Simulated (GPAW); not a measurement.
## STM contrast on a 7-layer slab of Os(0001)

Wanted: filled- and empty-state images of a 7-layer slab of Os(0001), with its work function.

Method: GPAW, PAW setups; slab in vacuum, relaxation, in the first sound run; inputs show where later runs differ, in GPAW 26.7.0.

## Step 1: The structure

The cell holds 7 atoms: 7 Os. Its edges and angles: a = 2.740 Å, b = 2.740 Å, c = 26.979 Å, α = 90.0°, β = 90.0°, γ = 60.0°. Vacuum lies along c.

## Step 2: Relaxation

Forces are removed first; all later runs use this geometry. The lowest 3 atoms are held at bulk positions and keep their forces.

run.py

```python
import json
import numpy as np
from ase import Atoms
from ase.constraints import FixAtoms
from ase.optimize import BFGS
from gpaw import GPAW, PW

slab = Atoms(
    ['Os', 'Os', 'Os', 'Os', 'Os', 'Os', 'Os'],
    positions=[
        [0.00000, 0.00000, 7.00000],
        [2.74000, 1.58194, 9.16323],
        [0.00000, 0.00000, 11.32646],
        [2.74000, 1.58194, 13.48969],
        [0.00000, 0.00000, 15.65292],
        [2.74000, 1.58194, 17.81615],
        [0.00000, 0.00000, 19.97938]],
    cell=[[2.74, 0.0, 0.0], [1.37, 2.37291, 0.0], [0.0, 0.0, 26.97938]],
    pbc=[True, True, False])

slab.calc = GPAW(mode=PW(400), xc='PBE', kpts={'size': (13, 13, 1), 'gamma': True},
                 occupations={'name': 'fermi-dirac', 'width': 0.1}, nbands='160%',
                 convergence={'density': 1e-05}, maxiter=200,
                 poissonsolver={'dipolelayer': 'xy'},
                 symmetry={'tolerance': 1e-3, 'extra_ids': [1, 1, 1, 0, 0, 0, 0]}, txt='slab.txt')
result = {}
slab.set_constraint(FixAtoms([0, 1, 2]))
path = []
opt = BFGS(slab, maxstep=0.2)
opt.attach(lambda: path.append((slab.get_potential_energy(), slab.positions.tolist(), slab.get_forces().tolist())))
result['relaxed'] = bool(opt.run(fmax=0.03, steps=40))
result['path'] = path
energy = slab.get_potential_energy()
fermi = slab.calc.get_fermi_level()
v = slab.calc.get_electrostatic_potential().mean((0, 1)) - fermi
n = slab.calc.get_pseudo_density().mean((0, 1))
L = slab.cell[2, 2]
z = np.arange(len(v)) * L / len(v)
low, high = slab.positions[:, 2].min(), slab.positions[:, 2].max()
below, above = np.interp([low - 4.8, high + 4.8], z, v)
slopes = [np.interp(x, z, np.gradient(v, z)) for x in (low - 4.8, high + 4.8)]
eps = np.array([[slab.calc.get_eigenvalues(k, s) for k in range(len(slab.calc.get_ibz_k_points()))]
                for s in range(slab.calc.get_number_of_spins())]) - fermi
top, bottom = eps[eps < 0].max(), eps[eps > 0].min()
dipole = slab.get_dipole_moment()[2]
print(f'energy {energy:.4f} eV, Fermi level {fermi:.4f} eV, dipole {dipole:.5f} e A')
print(f'potential 4.8 A off the faces, from the Fermi level: lower {below:.4f} eV, upper {above:.4f} eV')
print(f'slope of the potential there: lower {slopes[0]:.5f}, upper {slopes[1]:.5f} eV/A')
print(f'nearest levels on the mesh: {top:.4f} and {bottom:.4f} eV')
print('magnetic moment', round(slab.get_magnetic_moment(), 3))
result.update(energy=energy, fermi=fermi, dipole=dipole, below=below, above=above, slopes=slopes, edges=[top, bottom],
              z=z.tolist(), v=v.tolist(), n=n.tolist(), positions=slab.positions.tolist(),
              forces=slab.get_forces(apply_constraint=False).tolist(), moments=slab.get_magnetic_moments().tolist())
json.dump(result, open('result.json', 'w'))
```

Launch:

```bash
OMP_NUM_THREADS=1 OPENBLAS_NUM_THREADS=1 python run.py
```

What it wrote:

```text
Step          Energy          fmax
BFGS:    0      -75.727085        0.804277
BFGS:    1      -75.743645        0.560531
BFGS:    2      -75.757949        0.186052
BFGS:    3      -75.758846        0.147105
BFGS:    4      -75.759757        0.069517
BFGS:    5      -75.760046        0.064967
BFGS:    6      -75.760165        0.049295
BFGS:    7      -75.760298        0.059059
BFGS:    8      -75.760437        0.064089
BFGS:    9      -75.760637        0.067396
BFGS:   10      -75.760793        0.063283
BFGS:   11      -75.760981        0.030491
BFGS:   12      -75.761023        0.011386
energy -75.6728 eV, Fermi level 6.5045 eV, dipole 0.00208 e A
potential 4.8 A off the faces, from the Fermi level: lower 5.3747 eV, upper 5.3224 eV
slope of the potential there: lower -0.00082, upper 0.00102 eV/A
nearest levels on the mesh: -0.0170 and 0.0271 eV
magnetic moment 0.0
```

Run time: 70 min. Hardware: 1 thread of Intel Xeon at 2.50GHz (Skylake/Cascade Lake), shared host; peak memory 0.28 GiB.

Step by step:

```csv
step,energy less that of the first step (eV),largest force (eV/Å)
1,0.0000,0.8043
2,-0.0164,0.5605
3,-0.0303,0.1861
4,-0.0314,0.1471
5,-0.0327,0.0695
6,-0.0331,0.0650
7,-0.0332,0.0493
8,-0.0334,0.0591
9,-0.0335,0.0641
10,-0.0336,0.0674
11,-0.0337,0.0633
12,-0.0338,0.0305
13,-0.0339,0.0114
```

The atoms that moved most (Å):

```csv
atom,dx,dy,dz,length
Os6,0.000,0.000,0.051,0.051
Os5,0.000,0.000,0.043,0.043
Os4,0.000,0.000,0.020,0.020
Os7,0.000,0.000,-0.015,0.015
```

Final coordinates:

```xyz
7
Lattice="2.7400 0.0000 0.0000 1.3700 2.3729 0.0000 0.0000 0.0000 26.9794" Properties=species:S:1:pos:R:3
Os    0.0000    0.0000    7.0000
Os    2.7400    1.5819    9.1632
Os    0.0000    0.0000   11.3265
Os    2.7400    1.5819   13.5100
Os    0.0000    0.0000   15.6955
Os    2.7400    1.5819   17.8667
Os    0.0000    0.0000   19.9642
```

Numbers from this step:

| Quantity | Value |
| --- | --- |
| dipole along the normal | 0.002085 e·Å |
| levels nearest the Fermi level on the mesh | -0.01697, 0.02707 eV from the Fermi level |
| upper work function | 5.322 eV |
| lower work function | 5.375 eV |

The electrostatic potential energy of an electron (without an applied field's), less the Fermi level, planar mean oscillates, so the rows of the table below give means over windows of 2.16 Å about each position, cut where the curve ends. Its maxima inside the range that stand out by 2 % of the span (Å: eV): 8.1: -2.71, 10.3: -2.93, 12.4: -2.68, 14.6: -2.70, 16.7: -2.97, 18.9: -3.60. Its minima: 7.0: -31.2, 9.2: -31.8, 11.3: -31.7, 13.5: -31.7, 15.6: -31.5, 17.9: -31.7, 20.0: -31.3.

Table of electrostatic potential energy of an electron (without an applied field's), less the Fermi level, planar mean by z; means over each step:

```
z (Å)  electrostatic potential energy of an electron (without an applied field's), less the Fermi level, planar mean (eV)
 1.08                                                                                                                5.37
 3.24                                                                                                                5.36
 5.40                                                                                                                1.72
 7.56                                                                                                               -15.4
 9.72                                                                                                               -15.8
11.88                                                                                                               -15.6
14.04                                                                                                               -15.5
16.20                                                                                                               -15.7
18.36                                                                                                               -16.2
20.52                                                                                                               -12.6
22.68                                                                                                                5.11
24.84                                                                                                                5.32
```

The pseudo valence density, planar mean oscillates, so the rows of the table below give means over windows of 2.16 Å about each position, cut where the curve ends. Its maxima inside the range that stand out by 2 % of the span (Å: e/Å³): 6.9: 1.98, 9.1: 1.97, 11.2: 1.96, 13.6: 1.98, 15.8: 2.02, 17.9: 2.04, 20.1: 1.96. Its minima: 8.2: 0.430, 10.1: 0.425, 12.5: 0.413, 14.7: 0.407, 16.8: 0.413, 19.0: 0.464.

Pseudo valence density, planar mean against z; means over each step:

```csv
z (Å),"pseudo valence density, planar mean (e/Å³)"
1.08,0
3.24,5.1e-4
5.40,0.143
7.56,0.995
9.72,0.995
11.88,0.988
14.04,0.988
16.20,0.993
18.36,1.02
20.52,0.849
22.68,0.00790
24.84,3.0e-5
```

The relaxation lowered the energy of the cell by 0.0339 eV (energies extrapolated to zero smearing; the optimiser's log prints free energies). The largest force left on a free atom is 0.011 eV/Å.

## Step 3: The slab's potential

With the geometry fixed, the planar mean of the potential gives the vacuum level on each side.

This step: GPAW, PAW setups; slab in vacuum (GPAW 26.7.0).

run.py, as its differences from that of step 2:

```diff
@@ -3,4 +3,3 @@
 from ase import Atoms
-from ase.constraints import FixAtoms
-from ase.optimize import BFGS
+from ase.dft.stm import STM
 from gpaw import GPAW, PW
@@ -13,6 +12,6 @@
         [0.00000, 0.00000, 11.32646],
-        [2.74000, 1.58194, 13.48969],
-        [0.00000, 0.00000, 15.65292],
-        [2.74000, 1.58194, 17.81615],
-        [0.00000, 0.00000, 19.97938]],
+        [2.74000, 1.58194, 13.50995],
+        [0.00000, -0.00000, 15.69551],
+        [2.74000, 1.58194, 17.86669],
+        [-0.00000, 0.00000, 19.96416]],
     cell=[[2.74, 0.0, 0.0], [1.37, 2.37291, 0.0], [0.0, 0.0, 26.97938]],
@@ -24,10 +23,4 @@
                  poissonsolver={'dipolelayer': 'xy'},
-                 symmetry={'tolerance': 1e-3, 'extra_ids': [1, 1, 1, 0, 0, 0, 0]}, txt='slab.txt')
+                 symmetry={'tolerance': 1e-3}, txt='slab.txt')
 result = {}
-slab.set_constraint(FixAtoms([0, 1, 2]))
-path = []
-opt = BFGS(slab, maxstep=0.2)
-opt.attach(lambda: path.append((slab.get_potential_energy(), slab.positions.tolist(), slab.get_forces().tolist())))
-result['relaxed'] = bool(opt.run(fmax=0.03, steps=40))
-result['path'] = path
 energy = slab.get_potential_energy()
@@ -53,2 +46,16 @@
               forces=slab.get_forces(apply_constraint=False).tolist(), moments=slab.get_magnetic_moments().tolist())
+
+# Images need the states of the whole zone, up to time reversal
+slab.calc = slab.calc.fixed_density(symmetry={'point_group': False}, txt='states.txt', nbands='250%',
+                                    convergence={'bands': 'CBM+1.8'})
+stm = STM(slab)
+result['stm'] = []
+for bias in [-2.0, -1.0, 1.5]:
+    height = high + 3.5
+    current = stm.get_averaged_current(bias, height)
+    x, y, h = stm.scan(bias, current)
+    i, f = divmod(height / L * stm.ldos.shape[2], 1)
+    I = abs((1 - f) * stm.ldos[:, :, int(i)] + f * stm.ldos[:, :, int(i) + 1])
+    print(f'bias {bias} V: mean current at 3.5 A {current:.4e}, corrugation {np.ptp(h):.4f} A')
+    result['stm'].append(dict(bias=bias, current=current, h=(h - high).tolist(), I=I.tolist()))
 json.dump(result, open('result.json', 'w'))
```

What it wrote:

```text
energy -75.6728 eV, Fermi level 6.5045 eV, dipole 0.00188 e A
potential 4.8 A off the faces, from the Fermi level: lower 5.3745 eV, upper 5.3225 eV
slope of the potential there: lower -0.00078, upper 0.00100 eV/A
nearest levels on the mesh: -0.0171 and 0.0271 eV
magnetic moment 0.0
bias -2.0 V: mean current at 3.5 A 1.5650e-04, corrugation 0.0091 A
bias -1.0 V: mean current at 3.5 A 1.2140e-04, corrugation 0.0177 A
bias 1.5 V: mean current at 3.5 A 1.0692e-04, corrugation 0.0962 A
```

Elapsed: 30 min, on 1 thread; peak memory 0.93 GiB.

Numbers from this step:

```
dipole along the normal                    : 0.001878 e·Å
levels nearest the Fermi level on the mesh : -0.01705, 0.02708 eV from the Fermi level
upper work function                        : 5.323 eV
lower work function                        : 5.374 eV
corrugation -2                             : 0.009150 Å
corrugation -1                             : 0.01766 Å
corrugation 1.5                            : 0.09625 Å
```

The electrostatic potential energy of an electron (without an applied field's), less the Fermi level, planar mean oscillates, so the rows of the table below give means over windows of 2.16 Å about each position, cut where the curve ends. Its maxima inside the range that stand out by 2 % of the span (Å: eV): 8.1: -2.71, 10.3: -2.93, 12.4: -2.68, 14.6: -2.70, 16.7: -2.97, 18.9: -3.60. Its minima: 7.0: -31.2, 9.2: -31.8, 11.3: -31.7, 13.5: -31.7, 15.6: -31.5, 17.9: -31.7, 20.0: -31.3.

Table of electrostatic potential energy of an electron (without an applied field's), less the Fermi level, planar mean by z; means over each step:

z (Å), electrostatic potential energy of an electron (without an applied field's), less the Fermi level, planar mean (eV) and a bar from the least value:
```
     1.08        5.4 ##############################
     3.24        5.4 ##############################
     5.40        1.7 #########################
     7.56      -15.4 #
     9.72      -15.8 #
    11.88      -15.6 #
    14.04      -15.5 #
    16.20      -15.7 #
    18.36      -16.2 
    20.52      -12.6 #####
    22.68        5.1 ##############################
    24.84        5.3 ##############################
```

The pseudo valence density, planar mean oscillates, so the rows of the table below give means over windows of 2.16 Å about each position, cut where the curve ends. Its maxima inside the range that stand out by 2 % of the span (Å: e/Å³): 6.9: 1.98, 9.1: 1.97, 11.2: 1.96, 13.6: 1.98, 15.8: 2.02, 17.9: 2.04, 20.1: 1.96. Its minima: 8.2: 0.430, 10.1: 0.425, 12.5: 0.413, 14.7: 0.407, 16.8: 0.413, 19.0: 0.464.

Table of pseudo valence density, planar mean by z; means over each step:

| z (Å) | pseudo valence density, planar mean (e/Å³) |
| --- | --- |
| 1.08 | 0 |
| 3.24 | 5.1e-4 |
| 5.40 | 0.143 |
| 7.56 | 0.995 |
| 9.72 | 0.995 |
| 11.88 | 0.988 |
| 14.04 | 0.988 |
| 16.20 | 0.993 |
| 18.36 | 1.02 |
| 20.52 | 0.849 |
| 22.68 | 0.00790 |
| 24.84 | 3.0e-5 |

Tip height over the top atom over a1 and a2. Sample bias -2 V, constant current at the mean current 3.5 Å over the top atom.

Ten even steps from '0' (3.4970 Å) to '9' (3.5060 Å):
```
88754210012457
67655421012455
56654431001344
35553221101122
23553211000011
02343200001000
01233210011110
01222221012321
22221122222442
33332123333454
55543223455555
66553222355667
87653211235678
98653200023568
```
Columns: a1 from 0 to 0.929; rows upwards: a2 from 0 to 0.929.

Local density of states summed over the bias window over a1 and a2. Sample bias -2 V, constant height 3.5 Å over the top atom.

Ten even steps from '0' (1.55 × 1e-4 arbitrary) to '9' (1.59 × 1e-4 arbitrary):
```
99764310013467
78765421012456
56654431001344
35653321101123
23553211000011
02343200001000
01233210011110
01222221012321
22221122223443
33332123333454
55543223455566
76653222356677
98653211235689
99753200023579
```
Columns: a1 from 0 to 0.929; rows upwards: a2 from 0 to 0.929.

Tip height over the top atom over a1 and a2. Sample bias -1 V, constant current at the mean current 3.5 Å over the top atom.

Ten even steps from '0' (3.493 Å) to '9' (3.511 Å):
```
99865310013568
78765321012356
67765321001235
46664321000123
24444211000011
12333210000000
12222221011110
12222222112221
22221122223333
44322122344555
66432222346666
77643222346778
98764222246789
99764211124679
```
Columns: a1 from 0 to 0.929; rows upwards: a2 from 0 to 0.929.

Local density of states summed over the bias window over a1 and a2. Sample bias -1 V, constant height 3.5 Å over the top atom.

Values in units of 1e-4 arbitrary, 14 rows by 14 columns:
```
1.2 1.2 1.2 1.2 1.2 1.2 1.2 1.2 1.2 1.2 1.2 1.2 1.2 1.2
1.2 1.2 1.2 1.2 1.2 1.2 1.2 1.2 1.2 1.2 1.2 1.2 1.2 1.2
1.2 1.2 1.2 1.2 1.2 1.2 1.2 1.2 1.2 1.2 1.2 1.2 1.2 1.2
1.2 1.2 1.2 1.2 1.2 1.2 1.2 1.2 1.2 1.2 1.2 1.2 1.2 1.2
1.2 1.2 1.2 1.2 1.2 1.2 1.2 1.2 1.2 1.2 1.2 1.2 1.2 1.2
1.2 1.2 1.2 1.2 1.2 1.2 1.2 1.2 1.2 1.2 1.2 1.2 1.2 1.2
1.2 1.2 1.2 1.2 1.2 1.2 1.2 1.2 1.2 1.2 1.2 1.2 1.2 1.2
1.2 1.2 1.2 1.2 1.2 1.2 1.2 1.2 1.2 1.2 1.2 1.2 1.2 1.2
1.2 1.2 1.2 1.2 1.2 1.2 1.2 1.2 1.2 1.2 1.2 1.2 1.2 1.2
1.2 1.2 1.2 1.2 1.2 1.2 1.2 1.2 1.2 1.2 1.2 1.2 1.2 1.2
1.2 1.2 1.2 1.2 1.2 1.2 1.2 1.2 1.2 1.2 1.2 1.2 1.2 1.2
1.2 1.2 1.2 1.2 1.2 1.2 1.2 1.2 1.2 1.2 1.2 1.2 1.2 1.2
1.2 1.2 1.2 1.2 1.2 1.2 1.2 1.2 1.2 1.2 1.2 1.2 1.2 1.2
1.3 1.2 1.2 1.2 1.2 1.2 1.2 1.2 1.2 1.2 1.2 1.2 1.2 1.2
```
Columns: a1 from 0 to 0.929; rows upwards: a2 from 0 to 0.929.

(Part 1 of 2 ends here.)

[Logs are printed without paths, hosts, clocks, repeated set-up lines and the standing remarks that a program may print on its own settings, such as how far it seeks lower states.]

[Hosts, paths, dates, database ids (printed as entryN), source tags and the programs' standing remarks are cut or masked in the printed files.]
